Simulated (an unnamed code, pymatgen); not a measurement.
**What does ZrCrAs2 look like in a diffractometer?**

```cif
data_sample
_cell_length_a 3.81695
_cell_length_b 3.81695
_cell_length_c 17.41888
_cell_angle_alpha 90.0000
_cell_angle_beta 90.0000
_cell_angle_gamma 120.0000
_space_group_name_H-M_alt 'R-3m'
_space_group_IT_number 166
loop_
_space_group_symop_operation_xyz
  'x,y,z'
  '-x,-y,-z'
  '-y,x-y,z'
  'y,-x+y,-z'
  '-x+y,-x,z'
  'x-y,x,-z'
  'y,x,-z'
  '-y,-x,z'
  'x-y,-y,-z'
  '-x+y,y,z'
  '-x,-x+y,-z'
  'x,x-y,z'
  'x+666667/1000000,y+333333/1000000,z+333333/1000000'
  '-x+666667/1000000,-y+333333/1000000,-z+333333/1000000'
  '-y+666667/1000000,x-y+333333/1000000,z+333333/1000000'
  'y+666667/1000000,-x+y+333333/1000000,-z+333333/1000000'
  '-x+y+666667/1000000,-x+333333/1000000,z+333333/1000000'
  'x-y+666667/1000000,x+333333/1000000,-z+333333/1000000'
  'y+666667/1000000,x+333333/1000000,-z+333333/1000000'
  '-y+666667/1000000,-x+333333/1000000,z+333333/1000000'
  'x-y+666667/1000000,-y+333333/1000000,-z+333333/1000000'
  '-x+y+666667/1000000,y+333333/1000000,z+333333/1000000'
  '-x+666667/1000000,-x+y+333333/1000000,-z+333333/1000000'
  'x+666667/1000000,x-y+333333/1000000,z+333333/1000000'
  'x+333333/1000000,y+666667/1000000,z+666667/1000000'
  '-x+333333/1000000,-y+666667/1000000,-z+666667/1000000'
  '-y+333333/1000000,x-y+666667/1000000,z+666667/1000000'
  'y+333333/1000000,-x+y+666667/1000000,-z+666667/1000000'
  '-x+y+333333/1000000,-x+666667/1000000,z+666667/1000000'
  'x-y+333333/1000000,x+666667/1000000,-z+666667/1000000'
  'y+333333/1000000,x+666667/1000000,-z+666667/1000000'
  '-y+333333/1000000,-x+666667/1000000,z+666667/1000000'
  'x-y+333333/1000000,-y+666667/1000000,-z+666667/1000000'
  '-x+y+333333/1000000,y+666667/1000000,z+666667/1000000'
  '-x+333333/1000000,-x+y+666667/1000000,-z+666667/1000000'
  'x+333333/1000000,x-y+666667/1000000,z+666667/1000000'
loop_
_atom_site_label
_atom_site_type_symbol
_atom_site_fract_x
_atom_site_fract_y
_atom_site_fract_z
_atom_site_occupancy
  Zr1 Zr 0.666667 0.333333 0.833333 1
  As1 As 0.333333 0.666667 0.92631 1
  Cr1 Cr 0.000000 0.000000 0.000000 1
```

The structure is made up (other elements in a known structure type) and was relaxed with DFT (PBE) in that symmetry; it need not be stable.

Predict the lines for neutrons of λ = 2.0775 Å, 5° to 80° (lines of intensity 1 or more), with no thermal factor.

```csv
2θ (°),d (Å),I,hkl
37.308,3.2476,5.0,101
39.281,3.0905,1.2,012
46.472,2.6329,100.0,104
51.340,2.3979,8.4,015
64.919,1.9354,3.8,009
65.951,1.9085,59.4,110
69.677,1.8183,48.4,018
78.293,1.6454,1.6,021
```

The strongest lines are 104 at 46.47°, 110 at 65.95° and 018 at 69.68°. These are simulated lines (pymatgen; kinematic powder neutron diffraction, constant wavelength, bound coherent scattering lengths of natural elements, Lorentz factor 1/(sin² θ cos θ), nuclear scattering alone). In this Laue class inequivalent planes fall at the same angle; a line is named by one strong member, which may differ between radiations.

Intensity goes as |F|² × multiplicity × Lorentz factor, with F = Σ b exp(−B s²) × Σ exp 2πi(hx + ky + lz) over the elements, s = sin θ/λ (b in fm):

| hkl | s (Å⁻¹) | Zr: b·T × phase sum | As: b·T × phase sum | Cr: b·T × phase sum | abs F | m | L | I |
| --- | --- | --- | --- | --- | --- | --- | --- | --- |
| 104 | 0.190 | 7.16 × (3.00) | 6.58 × (5.82) | 3.63 × (3.00) | 70.7 | 6 | 7.0 | 100.0 |
| 110 | 0.262 | 7.16 × (3.00) | 6.58 × (6.00) | 3.63 × (3.00) | 71.9 | 6 | 4.0 | 59.4 |
| 021 | 0.304 | 7.16 × (-3.00) | 6.58 × (-0.36) | 3.63 × (3.00) | 13.0 | 6 | 3.2 | 1.6 |

For 104, |F| is 98 % of what all atoms in phase would give; for 021 it is 18 %.

Measured cost of the runs behind these results (ZrCrAs2), all on 4 threads of Intel Xeon Platinum 8488C (Sapphire Rapids), shared host:

| program | run | level | atoms | k-mesh | cutoff | wall time |
| --- | --- | --- | --- | --- | --- | --- |
| pymatgen | neutron powder pattern | – | – | – | – | 2.1 s |
| unnamed code | cell relaxation | PBE, spin-polarised | 4 | 9×9×9 | 420 eV | 40 s |

[Logs are printed without paths, hosts, clocks, repeated set-up lines and the standing remarks that a program may print on its own settings, such as how far it seeks lower states.]

[A formula made up here can match a known compound.]
